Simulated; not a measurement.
Records of electronic-structure calculations.

## Mo wire along [111], 24 atoms a period: bands along the axis

The cell holds 24 atoms: 24 Mo. Cell: a = 17.972 Å, b = 18.411 Å, c = 2.677 Å, α = 90.0°, β = 90.0°, γ = 90.0°. Vacuum lies along a and b. The structure's axis is c.

```
method                                                      : DFT PBE, plane waves, PAW; relaxation of a wire's period; PAW set soft_1 (and 1 further level or step)
program                                                     : unnamed code
settings of one run                                         : cutoff 420 eV, 1×1×30 k-mesh, Fermi-Dirac occupations, smearing width 0.05 eV, PAW set soft 1
cost                                                        : 2 runs, 20 min in all on 4 threads of Arm Neoverse V1, shared host (the runs of this entry)
notes                                                       : Values taken over the cell’s volume include its vacuum.
cell length, PBE                                            : 2.677 Å
ballistic conductance by band crossings, a lower bound, PBE : 22 G₀
```

Under PBE the cell's length is 2.68 Å, and the bands cross the Fermi level 22 times between Γ and Z, which gives a perfect wire at least 22 G₀ (opposite crossings within one step of the path cancel in such a count). No spin was allowed, though thin wires with open d shells can turn magnetic.

[Logs are printed without paths, hosts, clocks, repeated set-up lines and the standing remarks that a program may print on its own settings, such as how far it seeks lower states.]

[Hosts, paths, dates, database ids (printed as entryN), source tags and the programs' standing remarks are cut or masked in the printed files.]
